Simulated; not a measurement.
# Graphene on MoSe2: bands of a van der Waals stack

Wanted: the spectral function of graphene on MoSe2 in each sheet's zone.

Calculated with an electronic-structure code; DFT, PBEsol, plane-wave PAW, default files, scalar-relativistic.

Report form: the programs' logs are mostly left out.

**1. Set-up**

The cell holds 26 atoms: 14 C, 8 Se and 4 Mo. Its edges and angles: a = 6.541 Å, b = 6.541 Å, c = 20.576 Å, α = 90.0°, β = 90.0°, γ = 120.0°. It derives from C and MoSe2. How the cell was made: stack; lower: MoSe2; upper: graphene; cells lower: 4; cells upper: 7; strain percent: 0.66. Regions: upper, 14 atoms (14 C); lower, 12 atoms (8 Se and 4 Mo). Vacuum lies along c.

**2. Relaxing the atoms**

Levels and vacuum steps follow bond lengths, so the atoms are relaxed first. A dipole correction cancels the field between unlike faces. A dispersion term is on, which sets the spacing of the sheets.

Contents of input.yaml:

```yaml
crystal:
  lattice:
    - [6.540984503, 0.0, 0.0]
    - [-3.2704922515, 5.6646587453, 0.0]
    - [0.0, 0.0, 20.5755360056]
  atoms:
    - { symbol: C, position: [0.190474286, 0.238092857, 0.659790151] }
    - { symbol: C, position: [0.333331429, 0.666664286, 0.659790151] }
    - { symbol: C, position: [0.476188571, 0.095235714, 0.659790151] }
    - { symbol: C, position: [0.619045714, 0.523807143, 0.659790151] }
    - { symbol: C, position: [0.761902857, 0.952378571, 0.659790151] }
    - { symbol: C, position: [0.90476, 0.38095, 0.659790151] }
    - { symbol: C, position: [0.047617143, 0.809521429, 0.659790151] }
    - { symbol: C, position: [0.238097143, 0.047621429, 0.659790151] }
[... 14 atom lines left out ...]
    - { symbol: Se, position: [0.0, 0.0, 0.340209849] }
    - { symbol: Se, position: [0.0, 0.5, 0.340209849] }
    - { symbol: Se, position: [0.5, 0.0, 0.340209849] }
    - { symbol: Se, position: [0.5, 0.5, 0.340209849] }
kpoints:
  mp_grid: { grid: [3, 3, 1] }
scf:
  occupations: { method: fermi_dirac, width: 0.05 }
  n_extra_bands: 19
hamiltonian:
  xc: pbesol
  pseudopotentials: { kind: paw }
  dispersion: d3bj
output:
  forces: true
  write_potential: true
  volumetric_format: []
efield:
  axis: 3
  dipole_correction: true
relax:
  f_tol: 0.03
  max_steps: 45
```

Launch:

```bash
dft run input.yaml --threads 4 --pin off --max-ram 14336MiB --backend cpu --events-out ev --progress --plain --runs-dir out
```

It took 1.8 min on 4 threads of Arm Neoverse V1, shared host; peak memory 1.8 GiB.

Step by step:

```csv
step,energy less that of the first step (eV),largest force component (eV/Å)
1,0.0000,0.8763
2,-0.0118,0.7296
3,-0.1315,0.0383
4,-0.1316,0.0382
5,-0.1339,0.0414
6,-0.1371,0.2511
7,-0.1421,0.0032
8,-0.1421,0.0035
```

Forces are held to the 3 operations that the run works with; a distortion that breaks them can't arise in this run.

The atoms that moved most (Å):

```csv
atom,dx,dy,dz,length
Se26,-0.001,0.000,-0.060,0.060
Se24,0.000,0.001,-0.060,0.060
Se25,0.000,-0.001,-0.060,0.060
Se23,0.000,0.000,-0.060,0.060
Se15,0.000,0.000,0.031,0.031
Se16,-0.001,0.000,0.027,0.027
Se17,0.001,0.001,0.027,0.027
Se18,0.001,-0.001,0.027,0.027
```

The relaxed structure:

```cif
data_structure
_symmetry_space_group_name_H-M 'P 1'
_symmetry_Int_Tables_number 1
_cell_length_a 6.5410
_cell_length_b 6.5410
_cell_length_c 20.5755
_cell_angle_alpha 90.000
_cell_angle_beta 90.000
_cell_angle_gamma 120.000
_cell_volume 762.37
loop_
_atom_site_label
_atom_site_type_symbol
_atom_site_fract_x
_atom_site_fract_y
_atom_site_fract_z
_atom_site_occupancy
C1 C 0.19050 0.23816 0.66018 1
C2 C 0.33333 0.66667 0.66070 1
C3 C 0.47619 0.09527 0.66051 1
C4 C 0.61908 0.52381 0.66051 1
C5 C 0.76184 0.95234 0.66018 1
C6 C 0.90473 0.38092 0.66051 1
C7 C 0.04766 0.80950 0.66018 1
C8 C 0.23816 0.04769 0.66016 1
C9 C 0.38091 0.47621 0.66060 1
C10 C 0.52379 0.90470 0.66060 1
C11 C 0.66667 0.33333 0.66047 1
C12 C 0.80953 0.76184 0.66016 1
C13 C 0.95231 0.19047 0.66016 1
C14 C 0.09530 0.61909 0.66060 1
Se15 Se 0.00000 0.00000 0.49847 1
Se16 Se 0.99982 0.50002 0.49830 1
Se17 Se 0.50020 0.00018 0.49830 1
Se18 Se 0.49998 0.49980 0.49830 1
Mo19 Mo 0.16654 0.33322 0.41789 1
Mo20 Mo 0.16668 0.83346 0.41789 1
Mo21 Mo 0.66667 0.33333 0.41780 1
Mo22 Mo 0.66678 0.83332 0.41789 1
Se23 Se 0.00000 0.00000 0.33730 1
Se24 Se 0.00011 0.50012 0.33729 1
Se25 Se 0.50001 0.99989 0.33729 1
Se26 Se 0.49988 0.49999 0.33729 1
```

This step gave:

| Quantity | Value |
| --- | --- |
| free energy | -66450.5487 eV |
| energy at zero smearing | -66450.5333 eV |
| smearing term TS | 0.03081 eV |
| Fermi energy | 2.777 eV |
| symmetry operations | 3 |
| work function, upper face | 4.388 eV |
| work function, lower face | 4.666 eV |

The relaxation ends 5.5 meV an atom lower, with a largest force component of 0.0035 eV/Å.

**3. Unfolding onto the small cell**

The supercell folds the bands of 7 small cells together. Projecting each state on the small cell's wave vectors undoes that and gives the initial-state part of what angle-resolved photoemission maps, without matrix elements.

Contents of input.yaml:

```yaml
crystal:
  lattice:
    - [6.540984503, 0.0, 0.0]
    - [-3.2704922515, 5.6646587453, 0.0]
    - [0.0, 0.0, 20.5755360056]
  atoms:
    - { symbol: C, position: [0.1905013207, 0.2381640296, 0.6601811891] }
    - { symbol: C, position: [0.3333333333, 0.6666666667, 0.6606974585] }
    - { symbol: C, position: [0.4761879748, 0.0952671153, 0.6605140508] }
    - { symbol: C, position: [0.6190791405, 0.5238120252, 0.6605140508] }
    - { symbol: C, position: [0.7618359704, 0.9523372911, 0.6601811891] }
    - { symbol: C, position: [0.9047328847, 0.3809208595, 0.6605140508] }
    - { symbol: C, position: [0.0476627089, 0.8094986793, 0.6601811891] }
    - { symbol: C, position: [0.2381596543, 0.0476936937, 0.6601644656] }
[... 14 atom lines left out ...]
    - { symbol: Se, position: [0.0, 0.0, 0.3373041425] }
    - { symbol: Se, position: [0.0001058754, 0.5001187745, 0.3372852732] }
    - { symbol: Se, position: [0.5000128991, -0.0001058754, 0.3372852732] }
    - { symbol: Se, position: [0.4998812255, 0.4999871009, 0.3372852732] }
kpoints:
  mp_grid: { grid: [6, 6, 1] }
scf:
  occupations: { method: fermi_dirac, width: 0.05 }
  n_extra_bands: 20
hamiltonian:
  xc: pbesol
  pseudopotentials: { kind: paw }
output:
  forces: true
  write_potential: true
  volumetric_format: []
  dos:
    projected:
      site_lists:
        upper: [0, 1, 2, 3, 4, 5, 6, 7, 8, 9, 10, 11, 12, 13]
        lower: [14, 15, 16, 17, 18, 19, 20, 21, 22, 23, 24, 25]
    de: 0.05
    e_range: [-30, 12]
    method: { smearing: { sigma: 0.15, scheme: gaussian } }
  eigenstates:
    kpoints:
      - [0.33333333, 0.33333333, 0.0]
      - [0.25, 0.3125, 0.0]
      - [0.16666667, 0.29166667, 0.0]
      - [0.08333333, 0.27083333, 0.0]
      - [0.0, 0.25, 0.0]
      - [-0.08333333, 0.22916667, 0.0]
      # [... 30 more points ...]
      - [0.375, 0.125, 0.0]
      - [0.35416667, 0.22916667, 0.0]
    e_range: [-6.0, 4.0]
    unfold:
      supercell_matrix: [[3, 1, 0], [-1, 2, 0], [0, 0, 1]]
      layers: { axis: 3, edges: [0.007075, 0.579533, 0.990906] }
efield:
  axis: 3
  dipole_correction: true
```

Wall time 5.1 min (4 threads); peak memory 4.2 GiB; 20 min of CPU time.

Numbers from this step:

| Item | Value |
| --- | --- |
| free energy | -66445.5323 eV |
| energy at zero smearing | -66445.5284 eV |
| smearing term TS | 0.007702 eV |
| Fermi energy | 2.774 eV |
| zero of energy | Fermi level |
| share of occupied states in no projected shell | 0.0076 of the occupied states in the window |
| DOS at the Fermi level | 0.7698 states/eV/cell |
| work function, lower face | 4.670 eV |

A(k,E), total over k along the path and E. Zero: Fermi level.

Values in eV⁻¹, 12 rows by 16 columns, each cell a mean:
```
0.58 0.77 0.89 0.49 0.45 0.52 0.83 0.69 0.44 0.45 0.56 0.97 0.61 0.56 0.47 0.56
0.39 0.93 0.84 0.86 0.41 0.51 0.39 0.47 0.50 0.42 0.58 1.10 0.56 0.65 0.64 0.38
1.06 1.55 1.06 0.98 1.19 1.12 1.00 1.04 1.04 1.05 1.03 0.96 1.83 1.81 1.54 1.03
1.15 0.63 0.33 0.44 0.62 0.53 0.61 0.56 0.66 0.72 0.56 0.54 0.55 0.65 1.10 1.11
1.09 0.11 0.08 0.08 0.09 0.09 0.10 0.10 0.10 0.10 0.08 0.09 0.10 0.11 0.15 1.19
0.79 0.32 0.32 0.31 0.27 0.37 0.50 0.47 0.27 0.23 0.23 0.24 0.20 0.21 0.41 0.86
1.19 1.25 0.78 0.52 0.69 0.98 0.80 0.87 0.98 0.74 0.70 0.57 0.57 0.74 1.39 1.09
1.15 1.40 0.95 0.98 0.69 0.43 0.70 0.52 0.43 0.64 0.74 1.08 1.69 1.73 1.31 1.09
0.60 1.24 1.05 0.52 0.37 0.93 2.39 1.93 0.50 0.33 0.73 1.24 0.98 0.80 0.86 0.72
1.25 0.93 1.10 0.53 0.66 1.72 0.57 1.11 1.47 0.69 0.88 1.37 1.32 1.20 0.95 1.11
1.20 0.57 0.77 0.96 1.31 0.76 0.15 0.24 1.17 1.48 1.10 0.71 0.69 1.05 1.21 1.31
0.74 0.64 0.50 1.09 1.52 0.51 0.17 0.24 1.09 1.20 1.54 0.55 0.91 0.75 0.75 0.73
```
Columns: k along the path (Å⁻¹) from 0 to 4.01; rows upwards: E (eV) from -5.7 to 3.61.

A(k,E), top over k along the path and E. Zero: Fermi level.

Ten even steps from '_' (0.00 eV⁻¹) to '@' (2.71 eV⁻¹), each cell a mean:
```
______..::______________..________________::________________
______::__________________________________..________________
______::__________________________________::..______________
____::____________________________________..::..____________
____..______________________________________::------..______
__::..________________________________________::::--==--____
__..__________________________________________________::--__
::::____________________________________________________--::
%%________________________________________________________%%
::::____________________________________________________::::
..::__________________________________________________..::__
__::..______________________________________________..--..__
____::____________________________________________..==..____
____::..____________________________________..------..______
______..________________....________________----::..________
______::____________..++@@%%::____________::::______________
______..::__________++##--++##::________..::________________
________..________--++..____--++..______....________________
________..::____..--::______..::==..____::__________________
__________::____--++__________--::==..::..__________________
__________....::--..__________....::==--____________________
____________------..____________==__==++..__________________
```
Columns: k along the path (Å⁻¹) from 0 to 4.01; rows upwards: E (eV) from -5.7 to 3.61.

A(k,E), bottom over k along the path and E. Zero: Fermi level.

Ten even steps from '_' (0.06 eV⁻¹) to '@' (1.86 eV⁻¹), each cell a mean:
```
----====--::::::::::--::--::::::::::::------::::::::::::::--
......::----::........------::............::::::::::::::::..
......::--++++..__..::......::::........::::..__............
..----::============::......::==----======++++====++++++--..
**++++##++==++**##**++======++==****++++==--==++++++++******
--==++======++++++****##%%%%##**++--++****==============----
==--..______..::::..............--==--..................--==
____________________________________________________________
____________________________________________________________
____________________________________________________________
........::::::::....::--------::..............__............
--========----::::==++======++++==--------::::::::::::------
##++==++--::..::====----..::----====--==--::::::::::----++##
--++++::--++======::............::----::======++======**++--
##++++==++++**--......--++==........::--==**++====++**++==**
..::--====--::......::--..::--........----::==::----::==++::
--++####++--::::..::--......::--..::::--++======----++==----
##**++::::::::::::--..________::--::------++**%%####++==++**
@@++--......::--==::____________--==----::::==++++====**%%@@
++++::::::::--==::..__________....==--::::--::::--**##**++++
------..__..::......__________..............::::----::::----
--==----::::..::--==::______..--==--::--::::==**==========--
```
Columns: k along the path (Å⁻¹) from 0 to 4.01; rows upwards: E (eV) from -5.7 to 3.61.

Peaks of A(k,E) at the labelled points: for each region the eleven nearest the zero at most, each over 6 % of that point's highest, and the highest may be left out; weight and spread sum the levels within three half widths or 0.3 eV, so near peaks share levels. Peaks of the spectral function, the first 40 of 68 rows:

```csv
point,weight on,E (eV),A (1/eV),weight near the peak,rms spread of levels (eV)
K,total,-4.46,1.843,1.529,0.155
K,total,-4.2,2.369,1.529,0.157
K,total,-3.68,1.808,0.736,0.017
K,total,-2.46,2.142,0.955,0.035
K,total,-1.68,1.81,1.094,0.12
K,total,-0.68,0.538,0.112,0
K,total,0,4.251,1.958,0
K,total,0.96,1.417,0.597,0.036
K,total,1.64,1.647,0.844,0.085
K,total,2.6,0.45,0.198,0.114
K,total,3.34,1.158,0.516,0.001
K,top,0,4.118,1.94,0
K,bottom,-5.34,1.42,0.622,0.005
K,bottom,-4.46,1.832,1.526,0.155
K,bottom,-4.2,2.362,1.526,0.157
K,bottom,-3.68,1.797,0.735,0.017
K,bottom,-2.46,2.12,0.953,0.034
K,bottom,-1.68,1.733,1.068,0.121
K,bottom,-0.7,0.351,0.112,0
K,bottom,0.96,1.304,0.591,0.036
K,bottom,1.64,1.596,0.835,0.085
K,bottom,2.6,0.436,0.198,0.114
K,bottom,3.34,1.137,0.51,0.001
Γ,total,-5.64,0.355,0.154,0.001
Γ,total,-3,4.53,2.703,0.189
Γ,total,-2.56,2.283,2.886,0.202
Γ,total,-1.32,1.078,0.983,0.175
Γ,total,-1,1.418,0.983,0.175
Γ,total,1.32,2.354,1.382,0.176
Γ,total,1.7,1.011,1.382,0.176
Γ,total,2.94,0.901,0.389,0.126
Γ,total,3.48,1.191,1.323,0.155
Γ,top,-3,4.251,2.03,0.054
Γ,bottom,-5.64,0.341,0.154,0.001
Γ,bottom,-4.72,0.159,0.061,0.006
Γ,bottom,-3.52,0.424,0.184,0.089
Γ,bottom,-2.56,1.766,0.851,0.071
Γ,bottom,-1.32,1.035,0.963,0.176
Γ,bottom,-1,1.35,0.963,0.176
Γ,bottom,1.32,2.342,1.382,0.176
```

The DOS has structure finer than the step of the table below, so its rows give means over 1 eV, whole bins alone (the curve runs from -21.3 to 3.33 eV). Peaks (eV: height): total -13.1: 19.6, -5.5: 21.5, -4.5: 19.4, 1.6: 24.8; C 2p -6.9: 7.61, -6.4: 10.2, -5.5: 6.67, -4.8: 5.56; Se 4p -5.6: 9.39, -4.5: 9.97, -3.8: 9.01, -2.5: 9.69; Mo 4d -2.4: 5.51, -1.4: 7.34, 1.2: 11.6, 1.6: 13.0; C 2s -18.3: 2.36, -17.6: 2.26, -16.0: 2.22, -15.0: 2.44.

* holds the states left over by the projection beside any projected weight of its own. DOS against E, zero at the Fermi level; means over each step; 7 of 8 lines; values in states/eV/cell:

```csv
E (eV),total,C 2p,Se 4p,Mo 4d,C 2s,Se 4s,Mo 5p*
-20,0.0399,8.9e-4,3.2e-5,0,0.0384,0,0
-19,1.94,0.249,9.5e-4,2.8e-5,1.66,3.5e-4,3.8e-6
-18,2.29,0.651,4.1e-4,2.9e-5,1.60,2.7e-4,4.3e-6
-17,2.26,0.835,2.3e-4,3.1e-5,1.39,2.7e-4,4.3e-6
-16,2.22,0.941,1.5e-4,4.3e-5,1.24,4.0e-4,4.1e-6
-15,3.60,1.07,0.0296,0.00988,1.26,0.789,0.00405
-14,7.63,1.04,0.197,0.230,1.27,4.29,0.0499
-13,11.3,1.18,0.189,1.05,0.622,7.97,0.0595
-12,2.48,1.62,2.8e-4,4.0e-4,0.826,0.00230,0.00655
-11,2.33,1.60,2.0e-4,4.0e-5,0.712,1.5e-4,0.0208
-10,2.60,2.00,2.1e-4,2.0e-5,0.574,4.7e-5,0.0226
-9,2.77,2.28,2.1e-4,1.5e-5,0.462,2.5e-5,0.0213
-8,3.53,3.04,0.0161,0.00314,0.425,0.00172,0.0355
-7,5.80,5.07,0.268,0.0656,0.288,0.0102,0.0747
-6,14.8,5.94,5.59,2.32,0.180,0.187,0.166
-5,12.0,4.39,4.77,2.12,0.105,0.294,0.148
-4,15.5,4.07,7.00,3.56,0.0478,0.432,0.197
-3,12.3,3.30,5.19,3.48,0.00642,0.157,0.142
-2,14.4,2.52,7.42,3.91,8.2e-4,0.217,0.251
-1,8.13,0.838,2.62,4.41,1.8e-4,0.0668,0.142
0,0.232,0.217,0.00356,0.00841,0,1.5e-4,0.00198
1,9.64,1.33,2.47,5.41,3.8e-4,0.0732,0.265
2,17.0,2.90,5.11,7.87,4.8e-4,0.350,0.673
```

Sums over each group's atoms; a table of it gives point samples, which can step over narrow peaks. DOS of the group against E, zero at the Fermi level; values in states/eV:

```csv
E (eV),upper: C 2p,lower: Se 4p,lower: Mo 4d,upper: C 2s,lower: Se 4s,lower: Mo 5s
-20,0,0,0,7.5e-5,0,0
-19,0.248,0.00106,3.1e-5,1.83,3.9e-4,1.1e-4
-18,0.455,3.0e-4,2.1e-5,1.15,1.9e-4,1.5e-5
-17,0.922,2.4e-4,3.3e-5,1.52,2.9e-4,2.3e-5
-16,1.56,2.6e-4,6.8e-5,2.08,6.1e-4,5.6e-5
-15,1.90,0.0242,0.00740,2.24,0.915,0.528
-14,1.18,0.192,0.153,1.52,4.39,0.595
-13,1.10,0.197,1.87,0.480,12.5,0.0983
-12,1.10,1.6e-4,5.8e-5,0.545,3.6e-4,4.3e-5
-11,1.36,1.8e-4,2.9e-5,0.635,1.0e-4,1.7e-5
-10,3.34,3.0e-4,3.3e-5,0.850,7.4e-5,2.9e-5
-9,2.91,2.3e-4,1.8e-5,0.618,2.7e-5,1.9e-5
-8,3.95,0.00242,4.2e-4,0.523,2.7e-4,2.9e-4
-7,5.51,0.0987,0.0232,0.310,0.00473,0.00726
-6,3.79,5.39,2.30,0.0513,0.197,0.440
-5,3.20,2.94,1.12,0.0739,0.126,0.0309
-4,3.49,5.38,2.25,0.0547,0.237,0.125
-3,2.68,5.62,3.44,8.9e-4,0.151,0.0711
-2,2.52,7.62,2.90,8.3e-4,0.199,0.0619
-1,1.49,2.75,5.53,1.8e-4,0.0620,0.0753
0,0.639,0.00595,0.00505,5.7e-6,4.4e-4,3.0e-4
1,1.38,2.75,5.43,5.3e-4,0.0749,0.127
2,2.07,5.61,7.68,6.2e-4,0.430,0.0976
3,1.03,2.89,2.58,2.2e-4,0.190,0.00117
```

(Part 1 of 3 ends here.)

[Logs are printed without paths, hosts, clocks, repeated set-up lines and the standing remarks that a program may print on its own settings, such as how far it seeks lower states.]

[Hosts, paths, dates, database ids (printed as entryN), source tags and the programs' standing remarks are cut or masked in the printed files.]

[Maps of the electrostatic potential energy from the program leave out the sawtooth potential of an applied field or a dipole correction, so their vacuum need not be flat; work functions include it.]
